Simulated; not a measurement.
# H on Al(111): change of the work function

Aim: the work function of Al(111) at several coverages of H (fcc site), and the dipole that each adsorbate carries.

Main program and level: unnamed code; plane-wave DFT, PBE, built-in PAW.

## (1) The structure

The cell holds 4 atoms: 4 Al. Its edges and angles: a = 2.864 Å, b = 2.864 Å, c = 25.015 Å, α = 90.0°, β = 90.0°, γ = 60.0°. Vacuum lies along c.

## (2) The clean slab

The bare slab comes first, as the zero from which every change is counted. The two lowest layers are held at bulk places and the upper ones relax. The dipole correction removes the false field that a one-sided slab makes across the periodic vacuum, so each face gets a flat vacuum level of its own.

input.yaml

```yaml
crystal:
  lattice:
    - [2.8637824638, 0.0, 0.0]
    - [1.4318912319, 2.4801083646, 0.0]
    - [0.0, 0.0, 25.0148057707]
  atoms:
    - { symbol: Al, position: [0.0, 0.0, 0.3597869231] }
    - { symbol: Al, position: [0.3333333333, 0.3333333333, 0.4532623077] }
    - { symbol: Al, position: [0.6666666667, 0.6666666667, 0.5467376923] }
    - { symbol: Al, position: [0.0, 0.0, 0.6402130769] }
kpoints:
  mp_grid: { grid: [12, 12, 1] }
hamiltonian:
  xc: pbe
scf:
  occupations: { method: fermi_dirac, width: 0.1 }
  convergence: { dr2_threshold: 1.0e-08 }
efield:
  axis: 3
  dipole_correction: true
  ramp_position: 0.97
  ramp_width: 0.06
relax:
  f_tol: 0.02
  max_steps: 60
  constraints: [{ sites: [0, 1] }]
output:
  write_potential: true
  write_density: true
  volumetric_format: npy
```

Started as:

```console
dft run input.yaml --threads 2 --pin off --max-ram 3072MiB --backend cpu --events-out ev --progress --plain --runs-dir out
```

Numbers of over 12 decimals in the logs are rounded to 6 here.

The log of the run:

```text
Engine: dft, aarch64-unknown-linux-gnu
Pseudopotentials: kind: paw
Pseudopotential: Al, paw, valence charge 3, recommended cutoff 420 eV (normal), Al.paw
Functional definition: PBE
  parameter kappa = 0.804
  parameter beta = 0.066725
  exchange = pbe_x(kappa = kappa, mu = beta*pi^2/3)
  correlation = pbe_c(beta = beta)
Crystal: 4 atoms, lattice volume = 177.667 Å³
Basis set: ecut = 420 eV, 3467 PW (Γ), exchange–correlation on 40×40×360 points (8 copies of the dense FFT grid, shifted against one another)
Bands: 10, of which v1, the nominal top of the filled ones, is band 6 counted from 1 (5 counted from 0)
Symmetry: 6 space group operations
k-points: 19 of 144 (time reversal used)
Non-local potential: Al, projectors of the file, l = 0: 2, l = 1: 2, l = 2: 1
PAW form: soft (Blöchl's): semilocal exchange-correlation on the pseudo side does not see the compensation charge
PAW one-centre angular grid: Al, 110 points (default); XC on 64 Gauss nodes
Initial density: superposition of atomic densities (neutral atoms: chi_scale 0, normalization atom), corrected by the library's trained network
Initial wavefunctions: pseudopotential atomic-orbital guess
Functional: x = pbe(κ = 0.804, μ = 0.219515), c = pbe(β = 0.066725)
SCF iter   1: F=—  HF=-2149.281065 eV  |F-HF|=—  |Δ(HF+E_count)|=         —  Δρ=1.37e-3  dr2=4.13e-2  ethr=1.77e-3  p=-0.000 e·Å  D=-1.79e-14 V/Å  ΔV_dip=0.00 eV  dr2_dipole=1.23e-6  V_vac-E_F(+/−)=3.96/3.96 eV  ⟨swp⟩=8.2  Hψ=1709  notcnv=0
efield: sawtooth ramp at fractional position 0.9700 (set: `efield.ramp_position`, or a place that a band, a saddle search or an elastic batch's reference lends), width 0.0600; the density the first Hamiltonian is built on has a dipole p = -0.000 e·Å; the dipole correction subtracts the counter field D = -1.79e-14 V/Å, which shifts the + side's vacuum level by +0.00 eV against the − side's; the planar-averaged density in the ramp window peaks in size at 6.8e-6 e/Å³
preconditioner: auto → LDOS  [metal: Δε(μ)=0.035 eV  Ē_g=6.481 eV  σ=0.100 eV  W_gap=0.09  n_scr=12 (ndim 8)  ℏωp=9.7 eV  f_vac=0.517  D(μ)=1.93/eV (n_scr^D=10)  β→1.0]
SCF iter   2: F=—  HF=-2149.278663 eV  |F-HF|=—  |Δ(HF+E_count)|=   2.40e-3  Δρ=4.15e-4  dr2=5.50e-4  ethr=3.44e-4  p=-0.000 e·Å  D=-2.16e-5 V/Å  ΔV_dip=0.00 eV  dr2_dipole=9.75e-7  V_vac-E_F(+/−)=4.05/4.05 eV  ⟨swp⟩=1.4  Hψ=364  notcnv=0
SCF iter   3: F=—  HF=-2149.278781 eV  |F-HF|=—  |Δ(HF+E_count)|=   1.18e-4  Δρ=1.46e-4  dr2=1.74e-4  ethr=4.59e-6  p=-0.000 e·Å  D=-1.14e-5 V/Å  ΔV_dip=0.00 eV  dr2_dipole=2.68e-9  V_vac-E_F(+/−)=4.05/4.05 eV  ⟨swp⟩=2.3  Hψ=349  notcnv=0
SCF iter   4: F=—  HF=-2149.278775 eV  |F-HF|=—  |Δ(HF+E_count)|=   6.25e-6  Δρ=2.72e-5  dr2=6.01e-6  ethr=1.45e-6  p=-0.000 e·Å  D=-4.98e-6 V/Å  ΔV_dip=0.00 eV  dr2_dipole=2.20e-9  V_vac-E_F(+/−)=4.05/4.05 eV  ⟨swp⟩=2.6  Hψ=311  notcnv=0
SCF iter   5: F=—  HF=-2149.278723 eV  |F-HF|=—  |Δ(HF+E_count)|=   5.25e-5  Δρ=8.22e-6  dr2=2.22e-7  ethr=5.01e-8  p=-0.000 e·Å  D=-2.02e-6 V/Å  ΔV_dip=0.00 eV  dr2_dipole=6.48e-11  V_vac-E_F(+/−)=4.05/4.05 eV  ⟨swp⟩=2.3  Hψ=315  notcnv=0
SCF iter   6: F=—  HF=-2149.278723 eV  |F-HF|=—  |Δ(HF+E_count)|=   3.20e-7  Δρ=1.90e-6  dr2=2.67e-8  ethr=1.85e-9  p=-0.000 e·Å  D=-6.66e-7 V/Å  ΔV_dip=0.00 eV  dr2_dipole=4.13e-15  V_vac-E_F(+/−)=4.05/4.05 eV  ⟨swp⟩=2.4  Hψ=314  notcnv=0
SCF iter   7: F=-2149.278723 eV  HF=-2149.278723 eV  |F-HF|=4.15e-9  |Δ(HF+E_count)|=   1.70e-8  Δρ=3.92e-7  dr2=9.37e-10  ethr=8.33e-11  p=-0.000 e·Å  D=-7.30e-8 V/Å  ΔV_dip=0.00 eV  dr2_dipole=1.46e-13  V_vac-E_F(+/−)=4.05/4.05 eV  ⟨swp⟩=9.1  Hψ=1233  notcnv=0
SCF 1 converged in 7 iterations: F = -2149.278723 eV  dr2 = 9.37e-10
  greatest PAW one-centre occupation: 0.462 electrons in one spin orbital (limit 2), on the Al atom at site 0 (counted from 0), in its partial waves of l = 0
relax step   1: F+E_penalty+E_count = -2149.27872285 eV  Δ(F+E_penalty+E_count) = +0.000e0 eV  max|allowed force component| = 1.320e-1 eV/Å  Δτ_max = 0.0000 Å  (7 SCF iters, accepted)
Initial density: handed on by an earlier stage of this run
Initial wavefunctions: those handed on with the density
iter 1 solved again at ethr=3.27e-4 eV; its pass at ethr=3.10e-3 eV (dr2=3.92e-2 eV) is discarded
SCF iter   1: F=—  HF=-2149.285072 eV  |F-HF|=—  |Δ(HF+E_count)|=         —  Δρ=1.34e-3  dr2=3.83e-2  ethr=3.27e-4  p=-0.000 e·Å  D=-7.52e-8 V/Å  ΔV_dip=0.00 eV  dr2_dipole=4.72e-3  V_vac-E_F(+/−)=4.05/4.05 eV  ⟨swp⟩=1.2  Hψ=1170  notcnv=0
efield: sawtooth ramp at fractional position 0.9700 (set: `efield.ramp_position`, or a place that a band, a saddle search or an elastic batch's reference lends), width 0.0600; the density the first Hamiltonian is built on has a dipole p = -0.000 e·Å; the dipole correction subtracts the counter field D = -7.52e-8 V/Å, which shifts the + side's vacuum level by +0.00 eV against the − side's; the planar-averaged density in the ramp window peaks in size at 1.7e-7 e/Å³
preconditioner: auto → LDOS  [metal: Δε(μ)=0.063 eV  Ē_g=6.503 eV  σ=0.100 eV  W_gap=0.15  n_scr=12 (ndim 8)  ℏωp=9.7 eV  f_vac=0.521  D(μ)=1.95/eV (n_scr^D=10)  β→1.0]
SCF iter   2: F=—  HF=-2149.281980 eV  |F-HF|=—  |Δ(HF+E_count)|=   3.09e-3  Δρ=4.25e-4  dr2=1.25e-3  ethr=3.19e-4  p=0.000 e·Å  D=1.82e-7 V/Å  ΔV_dip=-0.00 eV  dr2_dipole=2.59e-4  V_vac-E_F(+/−)=4.03/4.03 eV  ⟨swp⟩=2.1  Hψ=258  notcnv=0
SCF iter   3: F=—  HF=-2149.281849 eV  |F-HF|=—  |Δ(HF+E_count)|=   1.31e-4  Δρ=1.92e-4  dr2=2.96e-4  ethr=1.04e-5  p=0.000 e·Å  D=6.48e-5 V/Å  ΔV_dip=-0.00 eV  dr2_dipole=1.61e-6  V_vac-E_F(+/−)=4.02/4.02 eV  ⟨swp⟩=2.4  Hψ=337  notcnv=0
SCF iter   4: F=—  HF=-2149.281822 eV  |F-HF|=—  |Δ(HF+E_count)|=   2.67e-5  Δρ=2.12e-5  dr2=3.32e-6  ethr=2.46e-6  p=0.000 e·Å  D=8.41e-5 V/Å  ΔV_dip=-0.00 eV  dr2_dipole=8.88e-8  V_vac-E_F(+/−)=4.02/4.02 eV  ⟨swp⟩=2.3  Hψ=272  notcnv=0
SCF iter   5: F=—  HF=-2149.281817 eV  |F-HF|=—  |Δ(HF+E_count)|=   5.30e-6  Δρ=7.09e-6  dr2=1.97e-7  ethr=2.77e-8  p=0.000 e·Å  D=7.28e-5 V/Å  ΔV_dip=-0.00 eV  dr2_dipole=1.99e-8  V_vac-E_F(+/−)=4.02/4.02 eV  ⟨swp⟩=2.4  Hψ=343  notcnv=0
SCF iter   6: F=—  HF=-2149.281817 eV  |F-HF|=—  |Δ(HF+E_count)|=   1.41e-7  Δρ=1.36e-6  dr2=1.11e-8  ethr=1.64e-9  p=0.000 e·Å  D=6.54e-5 V/Å  ΔV_dip=-0.00 eV  dr2_dipole=2.37e-11  V_vac-E_F(+/−)=4.02/4.02 eV  ⟨swp⟩=2.5  Hψ=297  notcnv=0
SCF iter   7: F=-2149.281817 eV  HF=-2149.281817 eV  |F-HF|=2.26e-9  |Δ(HF+E_count)|=   5.33e-9  Δρ=3.42e-7  dr2=9.00e-10  ethr=8.33e-11  p=0.000 e·Å  D=6.31e-5 V/Å  ΔV_dip=-0.00 eV  dr2_dipole=5.33e-14  V_vac-E_F(+/−)=4.02/4.02 eV  ⟨swp⟩=9.1  Hψ=1236  notcnv=0
SCF 2 converged in 7 iterations: F = -2149.281817 eV  dr2 = 9.00e-10
  greatest PAW one-centre occupation: 0.463 electrons in one spin orbital (limit 2), on the Al atom at site 3 (counted from 0), in its partial waves of l = 0
relax step   2: F+E_penalty+E_count = -2149.28181683 eV  Δ(F+E_penalty+E_count) = -3.094e-3 eV  max|allowed force component| = 5.697e-2 eV/Å  Δτ_max = 0.0619 Å  (7 SCF iters, accepted)
SCF iter   1: F=—  HF=-2149.282212 eV  |F-HF|=—  |Δ(HF+E_count)|=         —  Δρ=2.15e-4  dr2=1.06e-3  ethr=4.10e-5  p=0.000 e·Å  D=6.31e-5 V/Å  ΔV_dip=-0.00 eV  dr2_dipole=1.83e-4  V_vac-E_F(+/−)=4.02/4.02 eV  ⟨swp⟩=2.3  Hψ=665  notcnv=0
efield: sawtooth ramp at fractional position 0.9700 (set: `efield.ramp_position`, or a place that a band, a saddle search or an elastic batch's reference lends), width 0.0600; the density the first Hamiltonian is built on has a dipole p = 0.000 e·Å; the dipole correction subtracts the counter field D = 6.31e-5 V/Å, which shifts the + side's vacuum level by -0.00 eV against the − side's; the planar-averaged density in the ramp window peaks in size at 5.2e-8 e/Å³
preconditioner: auto → LDOS  [metal: Δε(μ)=0.068 eV  Ē_g=6.492 eV  σ=0.100 eV  W_gap=0.16  n_scr=12 (ndim 8)  ℏωp=9.7 eV  f_vac=0.520  D(μ)=1.91/eV (n_scr^D=10)  β→1.0]
SCF iter   2: F=—  HF=-2149.282106 eV  |F-HF|=—  |Δ(HF+E_count)|=   1.05e-4  Δρ=1.28e-4  dr2=8.40e-5  ethr=8.82e-6  p=0.000 e·Å  D=7.97e-5 V/Å  ΔV_dip=-0.00 eV  dr2_dipole=8.18e-7  V_vac-E_F(+/−)=4.02/4.02 eV  ⟨swp⟩=1.6  Hψ=363  notcnv=0
SCF iter   3: F=—  HF=-2149.282096 eV  |F-HF|=—  |Δ(HF+E_count)|=   1.06e-5  Δρ=2.29e-5  dr2=9.96e-6  ethr=7.00e-7  p=-0.000 e·Å  D=-1.38e-5 V/Å  ΔV_dip=0.00 eV  dr2_dipole=1.95e-6  V_vac-E_F(+/−)=4.02/4.02 eV  ⟨swp⟩=2.7  Hψ=381  notcnv=0
SCF iter   4: F=—  HF=-2149.282096 eV  |F-HF|=—  |Δ(HF+E_count)|=   1.92e-7  Δρ=5.61e-6  dr2=6.74e-7  ethr=8.30e-8  p=-0.000 e·Å  D=-3.55e-5 V/Å  ΔV_dip=0.00 eV  dr2_dipole=1.17e-7  V_vac-E_F(+/−)=4.02/4.02 eV  ⟨swp⟩=1.4  Hψ=224  notcnv=0
SCF iter   5: F=-2149.282096 eV  HF=-2149.282096 eV  |F-HF|=7.79e-9  |Δ(HF+E_count)|=   4.76e-8  Δρ=9.72e-7  dr2=3.57e-9  ethr=8.33e-11  p=-0.000 e·Å  D=-4.17e-5 V/Å  ΔV_dip=0.00 eV  dr2_dipole=4.91e-10  V_vac-E_F(+/−)=4.02/4.02 eV  ⟨swp⟩=8.5  Hψ=1456  notcnv=0
SCF 3 converged in 5 iterations: F = -2149.282096 eV  dr2 = 3.57e-9
  greatest PAW one-centre occupation: 0.463 electrons in one spin orbital (limit 2), on the Al atom at site 0 (counted from 0), in its partial waves of l = 0
relax step   3: F+E_penalty+E_count = -2149.28209604 eV  Δ(F+E_penalty+E_count) = -2.792e-4 eV  max|allowed force component| = 2.389e-3 eV/Å  Δτ_max = 0.0093 Å  (5 SCF iters, accepted)
NSCF: frozen V_eff on 19 k-points
the band table was solved once a step of the walk had ended and its energy, with any forces and stress, was formed, with the checks that follow a solve (2035 applications of the Hamiltonian). They found nothing against the state; the energy, forces and stress were not computed again (output.eigenvalues in the input reference)
WARN: The input density's exchange-correlation potential varies sharply where the density is thin. Do not read a vacuum level from v_tot or v_xc, or from such a field of the output density. On a cell that repeats whose density bears no net charge and no dipole along the vacuum's axis use v_es (v_loc + v_h of the components); under efield.dipole_correction with no amplitude use v_es + v_field, which holds any external [...]
SCF converged after 5 iterations
Free energy (F): -2149.282096 eV
Harris-Foulkes:  -2149.282096 eV  (|F-HF|=7.79e-9)
Internal energy: -2149.219587 eV  (E = F + TS)
E sigma→0 (E₀):  -2149.250841 eV
Entropy (-TS):   -0.062509 eV (-15.627 meV/atom)
Fermi energy:    0.479266 eV
Dipole field:    D = -0.000073 V/Å  (p = -0.000072 e·Å, saw-weighted, corrected)
Work function:   Φ+ = 4.0205 eV   Φ− = 4.0187 eV
Levels:          The Fermi level and band energies are counted from a zero that moves with the ramp; work functions are not
--- Per-component energies (eV) ---
  E_band       = -44.413710
  E_kinetic    = 87.546440
  E_local      = -3014.590194  (includes V_loc(G=0)·N_el)
  E_nonlocal   = 41.703702
  E_hartree    = 1484.218628
  E_xc         = -156.809171
  E_vxc        = -112.957825  (∫ρ·V_xc dr)
  E_paw        = -1869.225999  (= ΣΔE_a)
  E_vpaw       = -14.554873  (= ΣTr[D̂ρ^β])
  E_aug_tail   = -0.000009  (compensation charges beyond the density's cutoff)
  E_efield     = 0.000000  (sawtooth field / dipole correction)
  E_vefield    = -0.000024  (∫n·V_field dr)
  E_ewald      = 1277.937017
  E_smearing   = -0.062509  (= −TS)
  E_closure    = -0.000000  (closes the sum)
  Σ components = -2149.282096   (vs F -2149.282096, Δ=0.00e0)
--- Forces (eV/Å), atoms counted from 1 ---
  atom   1  Al    -0.00000000     0.00000000     0.01001900
  atom   2  Al    -0.00000000     0.00000000    -0.01099822
  atom   3  Al     0.00000000    -0.00000000    -0.00139935
  atom   4  Al    -0.00000000    -0.00000000     0.00238930
  max |Σ_I F_I| component: 1.07e-5 eV/Å
--- Band table (eV; the first three rows and the last of 19) ---
  k-point 0: bands = ["-10.3221", "-9.2285", "-7.6200", "-5.3461", "-2.8883", "0.0394", "2.5925", "4.0136", "4.4355", "5.4494"]
  k-point 1: bands = ["-10.1555", "-9.0628", "-7.4556", "-5.1818", "-2.7320", "0.1950", "2.7478", "4.1769", "4.6017", "5.6108"]
  k-point 2: bands = ["-9.6568", "-8.5668", "-6.9634", "-4.6912", "-2.2635", "0.6555", "3.1920", "4.6420", "5.0801", "5.6506"]
  k-point 18: bands = ["-2.6054", "-2.5276", "-2.5272", "-1.6010", "-1.5972", "-1.4746", "-0.1635", "-0.1632", "0.8321", "2.3628"]
--- Relaxed structure (3 steps of the walk, 3 accepted, 0 SCFs on fresh bases) ---
  F+E_penalty+E_count = -2149.28209604 eV   max|allowed force component| = 2.389e-3 eV/Å
  atoms:
    - { symbol: Al, position: [0.0, 0.0, 0.3597869231] }
    - { symbol: Al, position: [0.333333, 0.333333, 0.453262] }
    - { symbol: Al, position: [0.666667, 0.666667, 0.544636] }
    - { symbol: Al, position: [0, 0, 0.637923] }
```

Elapsed: 5.4 s, on 2 threads of Arm Neoverse V1, shared host; peak memory 0.35 GiB; 10 s of CPU time.

Step by step:

| step | energy less that of the first step (eV) | largest force component (eV/Å) |
| --- | --- | --- |
| 1 | 0.0000 | 0.1320 |
| 2 | -0.0031 | 0.0570 |
| 3 | -0.0034 | 0.0024 |

The run keeps the 6 symmetry operations that it works with, so distortions that break them were not tested.

The atoms that moved most (Å):

| atom | dx | dy | dz | length |
| --- | --- | --- | --- | --- |
| Al4 | 0.000 | 0.000 | -0.057 | 0.057 |
| Al3 | 0.000 | 0.000 | -0.053 | 0.053 |

Numbers from this step:

| Quantity | Value |
| --- | --- |
| energy at zero smearing | -2149.2508 eV |
| work function, upper face | 4.021 eV |
| dipole along the normal | -7.20e-5 e·Å |

Running mean over 2.338 Å of the planar mean; the ramp of the sawtooth is left out. The electron's electrostatic potential energy less the Fermi level by z:

| z (Å) | electron's electrostatic potential energy less the Fermi level (eV) |
| --- | --- |
| 3.5 | 4.02 |
| 4.0 | 4.02 |
| 4.5 | 4.02 |
| 5.0 | 4.01 |
| 5.5 | 3.99 |
| 6.0 | 3.92 |
| 6.5 | 3.69 |
| 7.0 | 2.91 |
| 7.5 | 0.996 |
| 8.0 | -1.37 |
| 8.5 | -3.48 |
| 9.0 | -4.40 |
| 9.5 | -4.56 |
| 10.0 | -4.58 |
| 10.5 | -4.60 |
| 11.0 | -4.61 |
| 11.5 | -4.65 |
| 12.0 | -4.78 |
| 12.5 | -4.81 |
| 13.0 | -4.77 |
| 13.5 | -4.65 |
| 14.0 | -4.62 |
| 14.5 | -4.62 |
| 15.0 | -4.59 |
| 15.5 | -4.56 |
| 16.0 | -4.37 |
| 16.5 | -3.33 |
| 17.0 | -1.17 |
| 17.5 | 1.19 |
| 18.0 | 3.02 |
| 18.5 | 3.72 |
| 19.0 | 3.93 |
| 19.5 | 3.99 |
| 20.0 | 4.01 |
| 20.5 | 4.02 |
| 21.0 | 4.02 |
| 21.5 | 4.02 |

The relaxation took 3 steps and lowered the energy by 0.0034 eV; the largest force on the free atoms ends at 0.0024 eV/Å.

The work function of the upper face is 4.02 eV.

[end of part 1 of 3]

[Logs are printed without paths, hosts, clocks, repeated set-up lines and the standing remarks that a program may print on its own settings, such as how far it seeks lower states.]

[Hosts, paths, dates, database ids (printed as entryN), source tags and the programs' standing remarks are cut or masked in the printed files.]

[Maps of the electrostatic potential energy from the program leave out the sawtooth potential of an applied field or a dipole correction, so their vacuum need not be flat; planar profiles and work functions include it.]
